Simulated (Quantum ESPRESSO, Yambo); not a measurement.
# A GW chain in Yambo: MoSeS (2H monolayer (Janus)), part 3 of 3

Aim: the G0W0 gap of MoSeS (2H monolayer (Janus)) on PBE with spin-orbit coupling, step by step.

Quantum ESPRESSO 7.5 and Yambo 5.3.0; PBE and many-body steps on it, plane waves. Known limits of the many-body steps: not at the basis limit.

So far. Step 3 (Bands along the symmetry lines): The gap is 1.472 eV, as in the run before at this level. Step 4 (Empty states on the mesh, 6×6×1 mesh, 202 bands): On this mesh the gap is 1.472 eV.

### Step 6. Screening and self-energy, 6×6×1 mesh, 202 bands, screening to 108.8 eV

G0W0 replaces the xc potential by the self-energy, built once from these orbitals. Only a window of levels is corrected, while the sums run over the empty bands that the input names.

This step: G0W0 on PBE with spin-orbit coupling, plane waves, norm-conserving pseudopotentials.

Contents of gw3.in:

```
HF_and_locXC
gw0
dyson
ppa
em1d
rim_cut
rim_w
RandQpts= 3000000
RandGvec= 100 RL
CUTGeo= "slab z"
RandGvecW= 9 RL
EXXRLvcs= 104 Ry
VXCRLvcs= 416 Ry
Chimod= "HARTREE"
% BndsRnXp
 1 | 202 |
%
NGsBlkXp= 8 Ry
% LongDrXp
 1 | 1 | 0 |
%
% GbndRnge
 1 | 202 |
%
DysSolver= "n"
ExtendOut
PPAPntXp= 27.21138 eV
% QPkrange
 7 | 7 | 41 | 48 |
 1 | 1 | 41 | 48 |
%
```

Launch:

```console
> OMP_NUM_THREADS=1 mpirun -n 4 yambo -F gw3.in -J gw3 -C gw3 > gw3.log
```

The log of the run:

```text
 Yambo, version 5.3.0

 [02] CORE Variables Setup
 =========================

  [... cell, symmetries and grids as in the set-up ...]

  [02.05] Energies & Occupations
  ==============================

  [X] === General ===
  [X] Electronic Temperature                        :  0.000000  0.000000 [eV K]
  [X] Bosonic    Temperature                        :  0.000000  0.000000 [eV K]
  [X] Finite Temperature mode                       : no
  [X] El. density                                   :  0.30025E+24 [cm-3]
  [X] Fermi Level                                   :  1.234255 [eV]

  [X] === Gaps and Widths ===
  [X] Conduction Band Min                           :  1.471805 [eV]
  [X] Valence Band Max                              :  0.000000 [eV]
  [X] Filled Bands                                  :   44
  [X] Empty Bands                                   :   45  202
  [X] Direct Gap                                    :  1.471805 [eV]
  [X] Direct Gap localized at k                     :   7
  [X] Indirect Gap                                  :  1.471805 [eV]
  [X] Indirect Gap between kpts                     :   7   7
  [X] Last valence band width                       :  0.950795 [eV]
  [X] 1st conduction band width                     :  1.188949 [eV]

 [03] Transferred momenta grid and indexing
 ==========================================

 IBZ Q-points                                      :   7
 BZ  Q-points                                      :   36

 K/Q-points units:
 rlu = crystal or reduced units; cc = cartesian coordinates; iku = interal k-units

 Q [1]          [rlu]:  0.000000  0.000000  0.000000
 Q [2]          [rlu]:  0.10586E-16  0.16667       0.0000
 Q [3]          [rlu]:  0.21172E-16  0.33333       0.0000
 Q [4]          [rlu]: -0.31758E-16 -0.50000       0.0000
 Q [5]          [rlu]:  0.166667  0.166667  0.000000
 Q [6]          [rlu]:  0.166667  0.333333  0.000000
 Q [7]          [rlu]:  0.333333  0.333333  0.000000

 [04] Coloumb potential Random Integration (RIM)
 ===============================================

 Performing RIM of v_slab

  [04.01] RIM initialization
  ==========================

  * Diagonal components only detected *

  8 x (sBL volume)        :  0.055738 [a.u.]
  sBZ random points       :  3000000
  Points outside the sBZ  :  24001124
  RL volume               :  0.250822 [a.u.]
  Integrated volume       :  0.250811 [a.u.]

  [04.02] RIM integrals
  =====================

  Gamma point sphere radius             :  0.046200 [a.u.]
  Points outside the sphere             :  2398760
  [Int_sBZ(q=0) 1/q^2]*(Vol_sBZ)^(-1/3) =:  7.607759
                                 should be <:  7.795600

  Summary of Coulomb integrals for non-metallic bands |Q|[au] RIM/Bare

  Q [1] 0.100000E-4 0.975904 * Q [2] 0.196760 1.061153
  Q [5] 0.340798 1.039458 * Q [3] 0.393519 1.032010
  Q [6] 0.520577 1.019573 * Q [4] 0.590279 1.015583
  Q [7] 0.681596 1.011505
  Non-periodic chartesian directions : none
  Optical renormalization            :  30.23562 [au]
  Polarizability dimension           : length

 [05] Coloumb potential CutOffslab
 =================================

 Cut directionsZ
 Slab Cutoff:Z
 Symmetry test passed : yes

 [06] Dipoles
 ============

  [06.01] Setup: observables and procedures
  =========================================

  [WARNING] [x,Vnl] slows the Dipoles computation. To neglect it rename the ns.kb_pp file

 [07] Dynamic Dielectric Matrix (PPA)
 ====================================

 [WR./gw3//ndb.pp]---------------------------------------------------------------
  Brillouin Zone Q/K grids (IBZ/BZ)                :    7   36    7   36
  RL vectors                                       :  21345 [WF]
  Coulomb cutoff potential                         : slab z
  Electronic Temperature                           :  0.000000 [K]
  Bosonic    Temperature                           :  0.000000 [K]
  PPA    diel. fun.  energies                      : Perdew, Burke & Ernzerhof(X)+Perdew, Burke & Ernzerhof(C)
  wavefunctions                                    : Perdew, Burke & Ernzerhof(X)+Perdew, Burke & Ernzerhof(C)
  Global Gauge                                     : length
  X matrix size                                    :   393
  X band range                                     :    1  202
  X e/h energy range                               : -1.000000 -1.000000 [eV]
  X Time ordering                                  : R
  X Hxc Kernel                                     : HARTREE
  X Drude frequency                                :  0.000000  0.000000
  X poles                                          :  100.0000 [o/o]
  RL vectors in the sum                            :  21345
  [r,Vnl] included                                 : yes
  Field direction                                  :  0.707107E-5  0.707107E-5   0.00000
  BZ energy Double Grid                            : no
  BZ energy DbGd points                            : 0
  BZ Q point size factor                           : -1.000000
  X Optical Averaged directions                    : none

 [08] Local Exchange-Correlation + Non-Local Fock
 ================================================

 [VXC] Plane waves :  141473
 [EXS] Plane waves :  17607

 QP @ state[ 1 ] K range:  1  1
 QP @ state[ 1 ] b range:   41   48
 QP @ state[ 2 ] K range:   7   7
 QP @ state[ 2 ] b range:   41   48

 [xc] Functional : Perdew, Burke & Ernzerhof(X)+Perdew, Burke & Ernzerhof(C)
 [xc] LIBXC used to calculate xc functional
  PP Number of Atomic Species                      :  3
  NLCC RL compoments                               :  141473
  PP Number of Atomic Species                      :  3
  NLCC RL compoments                               :  141473

 [xc] E_xc :  -35.40523 [Ha]
      E_xc :  -70.81046 [Ry]

  Local XC kind (lXC) : Perdew, Burke & Ernzerhof(X)+Perdew, Burke & Ernzerhof(C)
  Non-Local XC kind (nlXC) : Hartree-Fock

  Corrections @ K [1] :  [eV]
 <41|nlXC|41> = -17.94624  0.60790E-17 <41|lXC|41> = -16.62604 -0.75111E-17
 <42|nlXC|42> = -17.94624 -0.10457E-17 <42|lXC|42> = -16.62605  0.16768E-16
 <43|nlXC|43> = -16.24091 -0.49479E-19 <43|lXC|43> = -15.26555  0.000000
 <44|nlXC|44> = -16.24091  0.27757E-17 <44|lXC|44> = -15.26555  0.47204E-16
 <45|nlXC|45> = -11.58358 -0.55922E-18 <45|lXC|45> = -15.92898 -0.12078E-16
 <46|nlXC|46> = -11.58358 -0.15301E-17 <46|lXC|46> = -15.92898  0.41488E-17
 <47|nlXC|47> = -11.25680  0.13097E-17 <47|lXC|47> = -15.67725 -0.20287E-16
 <48|nlXC|48> = -11.25679  0.27053E-17 <48|lXC|48> = -15.67725  0.37645E-16

  Corrections @ K [7] :  [eV]
 <41|nlXC|41> = -17.86129  0.52944E-18 <41|lXC|41> = -14.95483  0.47204E-16
 <42|nlXC|42> = -17.81967 -0.27849E-17 <42|lXC|42> = -14.92575  0.94408E-16
 <43|nlXC|43> = -16.97644 -0.90559E-17 <43|lXC|43> = -16.43966 -0.41304E-16
 <44|nlXC|44> = -16.60918  0.19997E-16 <44|lXC|44> = -16.28296 -0.47204E-16
 <45|nlXC|45> = -13.48921  0.31079E-17 <45|lXC|45> = -17.56162  0.000000
 <46|nlXC|46> = -13.37644 -0.10646E-17 <46|lXC|46> = -17.53724  0.18882E-15
 <47|nlXC|47> = -10.72547  0.89253E-18 <47|lXC|47> = -15.51957 -0.23602E-15
 <48|nlXC|48> = -10.76805 -0.10239E-17 <48|lXC|48> = -15.57185  0.18882E-15

  [08.01] Hartree-Fock occupations report
  =======================================

  [Hartree-Fock] === General ===
  [Hartree-Fock] Electronic Temperature             :  0.000000  0.000000 [eV K]
  [Hartree-Fock] Bosonic    Temperature             :  0.000000  0.000000 [eV K]
  [Hartree-Fock] Finite Temperature mode            : no
  [Hartree-Fock] El. density                        :  0.30025E+24 [cm-3]
  [Hartree-Fock] Fermi Level                        :  1.234255 [eV]

  [Hartree-Fock] === Gaps and Widths ===
  [Hartree-Fock] Conduction Band Min                :  1.645543 [eV]
  [Hartree-Fock] Valence Band Max                   : -0.308164 [eV]
  [Hartree-Fock] Filled Bands                       :   44
  [Hartree-Fock] Empty Bands                        :   45  202
  [Hartree-Fock] Direct Gap                         :  2.279145 [eV]
  [Hartree-Fock] Direct Gap localized at k          :   5
  [Hartree-Fock] Indirect Gap                       :  1.953707 [eV]
  [Hartree-Fock] Indirect Gap between kpts          :   2   5
  [Hartree-Fock] Last valence band width            :  0.740979 [eV]
  [Hartree-Fock] 1st conduction band width          :  5.360609 [eV]

 [09] Dyson equation: Newton solver
 ==================================

  [09.01] RIM-W interpolation
  ===========================

  [WARNING] RIM-W works only for 2D semiconductors with slab cutoff
  Found compatible q grid: 2D
  q_min[ 1 ]:  0.16667      0.54267E-11   0.0000     [rlu]
   0.166667  0.083333  0.000000 [iku]
  q_min[ 2 ]:  0.10586E-16  0.16667       0.0000     [rlu]
   0.17753E-10  0.16667       0.0000     [iku]
  G-vectors :   9
  G-vectors loaded:   63
  Number of interpolated frequencies:  2

  Evaluating coefficients q = 0
  Evaluating coefficients q = 0

  [09.02] RIM-W integrals
  =======================

  8 x (sBL volume)        :  0.055738 [a.u.]
  sBZ random points       :  3000000
  Points outside the sBZ  :  24001124
  RL volume               :  0.250822 [a.u.]
  Integrated volume       :  0.250811 [a.u.]

  [09.03] RIM integrals
  =====================

  Comparison between head Wc = W - v averages: < Wc > [au] RIM-W/RIM

   < -Wc [Q = 1] > 0.427088E-1 0.652119E-4 * < -Wc [Q = 2] > 0.005444 0.005236
   < -Wc [Q = 3] > 0.950167E-3 0.931350E-3 * < -Wc [Q = 4] > 0.320553E-3 0.317137E-3
   < -Wc [Q = 5] > 0.001384 0.001350 * < -Wc [Q = 6] > 0.453082E-3 0.447909E-3
   < -Wc [Q = 7] > 0.215982E-3 0.214517E-3

  Comparison between head Wc = W - v averages: < Wc > [au] RIM-W/RIM

   < -Wc [G = 1,G`=0] > 0.427088E-1 0.652119E-4 * < -Wc [G = 2,G`=0] >-0.002816 0.000000
   < -Wc [G = 3,G`=0] >-0.002816 0.000000 * < -Wc [G = 4,G`=0] > 0.220240E-4  0.00000
   < -Wc [G = 5,G`=0] > 0.220257E-4  0.00000 * < -Wc [G = 6,G`=0] > 0.175625E-3  0.00000
   < -Wc [G = 7,G`=0] > 0.175625E-3  0.00000 * < -Wc [G = 8,G`=0] >-0.337235E-4  0.00000
   < -Wc [G = 9,G`=0] >-0.337239E-4  0.00000

 [10] G0W0 (W PPA)
 =================

 [  GW  ] Bands range     :    1  202
 [GW/PPA] G damping       :  0.100000 [eV]

 QP @ state[ 1 ] K range:  1  1
 QP @ state[ 1 ] b range:   41   48
 QP @ state[ 2 ] K range:   7   7
 QP @ state[ 2 ] b range:   41   48

  Sc/G bands                                       :    1  202
  Sc/G damping                                     :  0.100000 ev
  Sc bands terminator                              : no
  Sx RL components                                 :  17607

  QP @ state[ 1 ] K range                          :  1  1
  QP @ state[ 1 ] b range                          :   41   48
  QP @ state[ 2 ] K range                          :   7   7
  QP @ state[ 2 ] b range                          :   41   48
  GF energies kind                                 : Perdew, Burke & Ernzerhof(X)+Perdew, Burke & Ernzerhof(C)
  GF WF`s kind                                     : Perdew, Burke & Ernzerhof(X)+Perdew, Burke & Ernzerhof(C)
  Xs energies kind                                 : Perdew, Burke & Ernzerhof(X)+Perdew, Burke & Ernzerhof(C)
  Xs WF`s kind                                     : Perdew, Burke & Ernzerhof(X)+Perdew, Burke & Ernzerhof(C)

 [14] Game Over & Game summary
```

This step gave:

```
G0W0 gap on the points computed              : 2.325 eV
starting gap on the mesh                     : 1.472 eV
k of the valence top                         : 0.3333, 0.3333, 0
k of the conduction bottom                   : 0.3333, 0.3333, 0
least direct G0W0 gap on the computed points : 2.325 eV
Z at the valence top                         : 0.7378
Z at the conduction bottom                   : 0.7317
```

The gap on the mesh goes from 1.47 eV to 2.32 eV, a correction of +0.85 eV.

Limits: finite bands, cutoff and mesh. v1 is the top filled band, c1 the lowest empty one. Levels before and after the correction, in eV, zero at the valence-band top of each column:

```
           conduction bottom  valence top
Kohn-Sham               1.47         0.00
     G0W0               2.32         0.00
```

```csv
,level,energy (eV)
Kohn-Sham,(0.333 0.333 0) v4,-2.182
Kohn-Sham,(0.333 0.333 0) v3,-2.160
Kohn-Sham,(0.333 0.333 0) v2,-0.169
Kohn-Sham,(0.333 0.333 0) v1,0.000
Kohn-Sham,(0.333 0.333 0) c1,1.472
Kohn-Sham,(0.333 0.333 0) c2,1.485
Kohn-Sham,(0.333 0.333 0) c3,2.754
Kohn-Sham,(0.333 0.333 0) c4,2.767
G0W0,(0.333 0.333 0) v4,-2.655
G0W0,(0.333 0.333 0) v3,-2.635
G0W0,(0.333 0.333 0) v2,-0.165
G0W0,(0.333 0.333 0) v1,0.000
G0W0,(0.333 0.333 0) c1,2.325
G0W0,(0.333 0.333 0) c2,2.339
G0W0,(0.333 0.333 0) c3,3.524
G0W0,(0.333 0.333 0) c4,3.545
```

### Step 7. Where the time went

Times are wall times on the hardware named with each run, good to a factor of about two.

| step | time | memory (GiB) |
| --- | --- | --- |
| ground state | 3.9 min | 2.1 |
| bands along the symmetry lines | 83 s | 1.2 |
| empty states on the mesh | 3.7 min | 2.8 |

### Step 8. Outcome

| Property | Result |
| --- | --- |
| PBE gap | 1.47 eV, direct |
| G0W0 gap on the mesh | 2.32 eV |
| GW settings | 6×6×1 mesh, 202 bands, screening to 108.8 eV, Godby-Needs plasmon pole |
| known limits | not at the basis limit |

G0W0 moves the gap on the mesh from 1.47 eV to 2.32 eV (+0.85 eV), with Z of 0.74 and 0.73 at the edges. Only 2 of the mesh's irreducible points were corrected, so a valley elsewhere could overtake. The dearest step here is «screening and self-energy». Against experiment, by G0W0@PBE: the direct gap of 2.32 eV lies +0.57 eV from the measured 1.755 eV (exciton, 77 K, on SiO2/Si, 2021). An exciton line or allowed optical edge lies below the quasiparticle gap by the binding energy; a forbidden edge can push the onset above it. The computed sheet is free-standing; a substrate or cover screens it further and lowers both gap and binding, while the exciton line moves little. The calculation has static nuclei and no excitons; a measured gap holds zero-point and thermal motion, which mostly lowers it. Bands and cutoff are finite, so the gap is not at the basis limit. The miss can reach some tenths of an eV and take either sign; the mesh is an error of its own. In the G0W0 run levels were corrected at 2 k points alone, so a gap called «on the mesh» is the least over those, and an edge elsewhere would be missed.

[Paths, hosts, dates, memory and timing lines, banners, echoed tables and standing remarks are left out of the program output.]

[Logs are printed without paths, hosts, clocks, repeated set-up lines and the standing remarks that a program may print on its own settings, such as how far it seeks lower states.]

[Runs of the session that timed out or met a known fault of the program may be left out.]

[Hosts, paths, dates, database ids (printed as entryN), source tags and the programs' standing remarks are cut or masked in the printed files.]
